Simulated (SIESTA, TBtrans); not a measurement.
# disilanedithiolate between adatoms on two Au(111) faces, 3 x 3 cell: electron transport

Aim: how much does the transmission of disilanedithiolate between adatoms on two Au(111) faces, 3 x 3 cell hang on the level of theory, and what does each level cost? The current runs along the third cell vector; the first and last atoms are layers of the leads.

Program: SIESTA 5.4.2 and TBtrans 5.4.2. Level of theory: PBE, numerical atomic orbitals (DZP), PseudoDojo norm-conserving files converted to PSML; other levels are named step by step, in the first sound run; inputs show where later runs differ. Results are calculated unless marked as measured.

### Step 1. Set-up

The cell holds 82 atoms: 74 Au, 2 S, 4 H and 2 Si. Its edges and angles: a = 8.846 Å, b = 8.846 Å, c = 30.100 Å, α = 90.0°, β = 90.0°, γ = 60.0°. Regions: left electrode layer, 27 atoms (27 Au); scattering region, 28 atoms (20 Au, 2 S, 4 H and 2 Si); right electrode layer, 27 atoms (27 Au). The structure's axis is c.

Coordinates:

```xyz
82
Lattice="8.8459 0.0000 0.0000 4.4230 7.6608 0.0000 0.0000 0.0000 30.1003" Properties=species:S:1:pos:R:3 pbc="T T T"
Au    0.0000    0.0000    1.2038
Au    1.4743    2.5536    1.2038
Au    2.9486    5.1072    1.2038
Au    2.9486    0.0000    1.2038
Au    4.4230    2.5536    1.2038
Au    5.8973    5.1072    1.2038
Au    5.8973    0.0000    1.2038
Au    7.3716    2.5536    1.2038
Au    8.8459    5.1072    1.2038
Au    1.4743    0.8512    3.6113
Au    2.9486    3.4048    3.6113
Au    4.4230    5.9584    3.6113
Au    4.4230    0.8512    3.6113
Au    5.8973    3.4048    3.6113
Au    7.3716    5.9584    3.6113
Au    7.3716    0.8512    3.6113
Au    8.8459    3.4048    3.6113
Au   10.3202    5.9584    3.6113
Au    2.9486    1.7024    6.0189
Au    4.4230    4.2560    6.0189
Au    5.8973    6.8096    6.0189
Au    5.8973    1.7024    6.0189
Au    7.3716    4.2560    6.0189
Au    8.8459    6.8096    6.0189
Au    8.8459    1.7024    6.0189
Au   10.3202    4.2560    6.0189
Au   11.7945    6.8096    6.0189
Au    4.4230    2.5536    8.1857
S     5.5025    3.3297   10.1234
H     3.2414    4.3138   11.7511
Si    4.4360    3.4597   11.9839
H     3.9588    2.0896   12.3128
H     6.1888    5.6850   13.3938
Si    5.7567    4.2916   13.6826
H     6.9655    3.4467   13.8754
S     4.7022    4.3055   15.5583
Au    4.4230    2.5536   17.0995
Au    1.4743    0.8512   19.2663
Au    2.9486    3.4048   19.2663
Au    4.4230    5.9584   19.2663
Au    4.4230    0.8512   19.2663
Au    5.8973    3.4048   19.2663
Au    7.3716    5.9584   19.2663
Au    7.3716    0.8512   19.2663
Au    8.8459    3.4048   19.2663
Au   10.3202    5.9584   19.2663
Au    2.9486    1.7024   21.6738
Au    4.4230    4.2560   21.6738
Au    5.8973    6.8096   21.6738
Au    5.8973    1.7024   21.6738
Au    7.3716    4.2560   21.6738
Au    8.8459    6.8096   21.6738
Au    8.8459    1.7024   21.6738
Au   10.3202    4.2560   21.6738
Au   11.7945    6.8096   21.6738
Au    0.0000    0.0000   24.0814
Au    1.4743    2.5536   24.0814
Au    2.9486    5.1072   24.0814
Au    2.9486    0.0000   24.0814
Au    4.4230    2.5536   24.0814
Au    5.8973    5.1072   24.0814
Au    5.8973    0.0000   24.0814
Au    7.3716    2.5536   24.0814
Au    8.8459    5.1072   24.0814
Au    1.4743    0.8512   26.4889
Au    2.9486    3.4048   26.4889
Au    4.4230    5.9584   26.4889
Au    4.4230    0.8512   26.4889
Au    5.8973    3.4048   26.4889
Au    7.3716    5.9584   26.4889
Au    7.3716    0.8512   26.4889
Au    8.8459    3.4048   26.4889
Au   10.3202    5.9584   26.4889
Au    2.9486    1.7024   28.8965
Au    4.4230    4.2560   28.8965
Au    5.8973    6.8096   28.8965
Au    5.8973    1.7024   28.8965
Au    7.3716    4.2560   28.8965
Au    8.8459    6.8096   28.8965
Au    8.8459    1.7024   28.8965
Au   10.3202    4.2560   28.8965
Au   11.7945    6.8096   28.8965
```

### Step 2. The electrode

First the electrode alone: a periodic run of one principal layer, saved for the self-energies. Its Fermi level is the reference for all that follows.

ELEC.fdf

```
SystemLabel ELEC
NumberOfAtoms 27
NumberOfSpecies 4
%block ChemicalSpeciesLabel
  1 79 Au
  2 16 S
  3 1 H
  4 14 Si
%endblock ChemicalSpeciesLabel
LatticeConstant 1.0 Ang
%block LatticeVectors
  8.845906 0.000000 0.000000
  4.422953 7.660779 0.000000
  0.000000 0.000000 7.222652
%endblock LatticeVectors
AtomicCoordinatesFormat Ang
%block AtomicCoordinatesAndAtomicSpecies
  0.000000 0.000000 1.203775 1
  1.474318 2.553593 1.203775 1
  2.948635 5.107186 1.203775 1
  2.948635 0.000000 1.203775 1
  4.422953 2.553593 1.203775 1
  5.897271 5.107186 1.203775 1
  5.897271 0.000000 1.203775 1
  7.371588 2.553593 1.203775 1
  8.845906 5.107186 1.203775 1
  1.474318 0.851198 3.611326 1
  2.948635 3.404791 3.611326 1
  4.422953 5.958384 3.611326 1
  4.422953 0.851198 3.611326 1
  5.897271 3.404791 3.611326 1
  7.371588 5.958384 3.611326 1
  7.371588 0.851198 3.611326 1
  8.845906 3.404791 3.611326 1
  10.320223 5.958384 3.611326 1
  2.948635 1.702395 6.018877 1
  4.422953 4.255988 6.018877 1
  5.897271 6.809581 6.018877 1
  5.897271 1.702395 6.018877 1
  7.371588 4.255988 6.018877 1
  8.845906 6.809581 6.018877 1
  8.845906 1.702395 6.018877 1
  10.320223 4.255988 6.018877 1
  11.794541 6.809581 6.018877 1
%endblock AtomicCoordinatesAndAtomicSpecies
XC.Functional GGA
XC.Authors PBE
PAO.BasisSize DZP
PAO.EnergyShift 0.01 Ry
PAO.SplitNorm 0.15
Mesh.Cutoff 300 Ry
ElectronicTemperature 300 K
Spin non-polarized
MaxSCFIterations 200
SCF.MustConverge true
SCF.DM.Tolerance 0.0001
SCF.H.Tolerance 0.001 eV
SCF.Mixer.Method Pulay
SCF.Mixer.Weight 0.05
SCF.Mixer.History 10
WriteMullikenPop 1
%block kgrid.MonkhorstPack
  4 0 0 0.0
  0 4 0 0.0
  0 0 14 0.0
%endblock kgrid.MonkhorstPack
Diag.ParallelOverK true
TS.HS.Save true
TS.DE.Save true
```

On the command line:

```
> OMP_NUM_THREADS=1 mpirun -n 4 siesta ELEC.fdf > dzp.lead.out
```

What it wrote:

```text
[set-up: chosen lines alone; mixer, timer, moment and ruler lines and repeats of a warning are left out throughout]
                           *  WELCOME TO SIESTA  *
reinit: Reading from file ELEC.fdf
reinit: System Label: ELEC
Semicore shell(s) with  8 electrons included in the valence for Au
%block PAO.Basis                 # Define Basis set
# WARNING: This information might be incomplete!
Au                    5                    # Species label, number of l-shells
 n=5   0   1                         # n, l, Nzeta
   2.437
   1.000
 n=6   0   2                         # n, l, Nzeta
   6.130      4.444
   1.000      1.000
 n=5   1   1                         # n, l, Nzeta
   2.867
   1.000
 n=6   1   1                         # n, l, Nzeta
   6.130
   1.000
 n=5   2   2                         # n, l, Nzeta
   4.668      3.122
   1.000      1.000
S                     2                    # Species label, number of l-shells
 n=3   0   2                         # n, l, Nzeta
   4.449      3.085
   1.000      1.000
 n=3   1   2 P   1                   # n, l, Nzeta, Polarization, NzetaPol
   5.501      3.851
   1.000      1.000
H                     1                    # Species label, number of l-shells
 n=1   0   2 P   1                   # n, l, Nzeta, Polarization, NzetaPol
   5.233      3.529
   1.000      1.000
Si                    2                    # Species label, number of l-shells
 n=3   0   2                         # n, l, Nzeta
   5.392      3.847
   1.000      1.000
 n=3   1   2 P   1                   # n, l, Nzeta, Polarization, NzetaPol
   6.844      4.952
   1.000      1.000
%endblock PAO.Basis
siesta: System type = bulk
initatomlists: Number of atoms, orbitals, and projectors:     27   513   675
redata: Spin configuration                          = none
redata: Mesh Cutoff                                 =   300.0000 Ry
redata: Max. number of SCF Iter                     =      200
Total number of electrons:   513.000000
siesta: k-grid: Number of k-points = 124
Attempting to read DM from file... Failed...
InitMesh: MESH = 80 x 80 x 80 = 512000
InitMesh: Mesh cutoff (required, used) =   300.000   301.395 Ry
[...]
iscf     Eharris(eV)        E_KS(eV)     FreeEng(eV)     dDmax    Ef(eV) dHmax(eV)
   scf:    1  -108627.005085  -108759.407909  -108759.448964  1.796324  0.653290 11.994354
   scf:    2  -108798.777836  -108779.452378  -108779.488144  0.102115  0.378191 10.612743
   scf:    3  -108880.735139  -108849.945371  -108849.964465  0.660068 -1.448376  0.142286
   scf:    4  -108849.634711  -108849.823436  -108849.842462  0.023311 -1.532359  0.323848
   scf:    5  -108850.010333  -108849.955960  -108849.975327  0.023031 -1.576852  0.017772
   scf:    6  -108849.952146  -108849.954260  -108849.973635  0.001947 -1.564589  0.047842
   scf:    7  -108849.957882  -108849.956253  -108849.975537  0.001714 -1.565677  0.022636
   scf:    8  -108849.956871  -108849.956821  -108849.976017  0.002045 -1.568206  0.010495
mix: Pulay -- inversion failed, > SVD [rank/size] 3 / 7
   scf:    9  -108849.956893  -108849.956868  -108849.976076  0.000442 -1.566187  0.001778
   scf:   10  -108849.956864  -108849.956866  -108849.976079  0.000090 -1.566223  0.000473
SCF Convergence by DM+H criterion
max |DM_out - DM_in|         :     0.0000899296
max |H_out - H_in|      (eV) :     0.0004730189
SCF cycle converged after 10 iterations
[...]
siesta: E_KS(eV) =          -108849.9569
[...]
Max    0.017453    constrained
[...]
siesta: Final energy (eV):
siesta:  Band Struct. =  -16898.982549
siesta:       Kinetic =   31191.780470
siesta:       Hartree =   19979.681488
siesta:         Edftu =       0.000000
siesta:       Eso     =       0.000000
siesta:    Ext. field =       0.000000
siesta:         Exch. =  -18010.371969
siesta:         Corr. =   -1113.691169
siesta:     Bulk bias =       0.000000
siesta:   Exch.-corr. =  -19124.063138
siesta:  Ion-electron =  -74327.798215
siesta:       Ion-ion =  -66569.557471
siesta:       Ekinion =       0.000000
siesta: D3 dispersion =       0.000000
siesta:         Total = -108849.956866
siesta:         Fermi =      -1.566223
[...]
WARNING: BASIS_ENTHALPY and BASIS_HARRIS_ENTHALPY files are deprecated. They will be removed in future releases.
[...]
Mulliken Atomic Populations:
Atom #   charge [q] valence [e]  Species
     1    -0.000243   19.000243  Au
     2     0.000006   18.999994  Au
     3     0.000006   18.999994  Au
     4     0.000006   18.999994  Au
     5     0.000020   18.999980  Au
     6     0.000006   18.999994  Au
     7     0.000006   18.999994  Au
     8     0.000006   18.999994  Au
     9    -0.000070   19.000070  Au
    10     0.000094   18.999906  Au
    11     0.000011   18.999989  Au
    12     0.000094   18.999906  Au
    13     0.000011   18.999989  Au
    14     0.000011   18.999989  Au
    15     0.000065   18.999935  Au
    16     0.000094   18.999906  Au
    17     0.000065   18.999935  Au
    18     0.000065   18.999935  Au
    19    -0.000007   19.000007  Au
    20    -0.000007   19.000007  Au
    21    -0.000100   19.000100  Au
    22    -0.000007   19.000007  Au
    23     0.000023   18.999977  Au
    24     0.000023   18.999977  Au
    25    -0.000100   19.000100  Au
    26     0.000022   18.999978  Au
    27    -0.000100   19.000100  Au
--------------------
 Total     0.000000
[...]
Job completed
Job completed
```

Elapsed: 2.9 min, on 4 MPI ranks of Arm Neoverse V1, shared host; peak memory 1.1 GiB.

Numbers from this step:

| Item | Value |
| --- | --- |
| free energy | -108849.9761 eV |
| Fermi energy | -1.566 eV |
| orbitals | 513 |
| largest coupling past the next principal layer | 0 eV |

SIESTA lists orbital radii in bohr. The longest on the lead's atoms, 6.13 bohr, is 3.24 Å, so two such orbitals overlap up to 6.49 Å; the nearest atoms of layers two apart are 9.78 Å apart. The projectors of the pseudopotentials let the Hamiltonian reach a little farther than the overlap.

The open system couples each principal layer to its neighbours alone. The stored Hamiltonian has no element past the next layer.

(Part 1 of 3 ends here.)

[Logs are printed without paths, hosts, clocks, repeated set-up lines and the standing remarks that a program may print on its own settings, such as how far it seeks lower states.]

[Hosts, paths, dates, database ids (printed as entryN), source tags and the programs' standing remarks are cut or masked in the printed files.]

[The hand estimate by Mott's formula is printed only where it lies within 25 % of the full integral.]
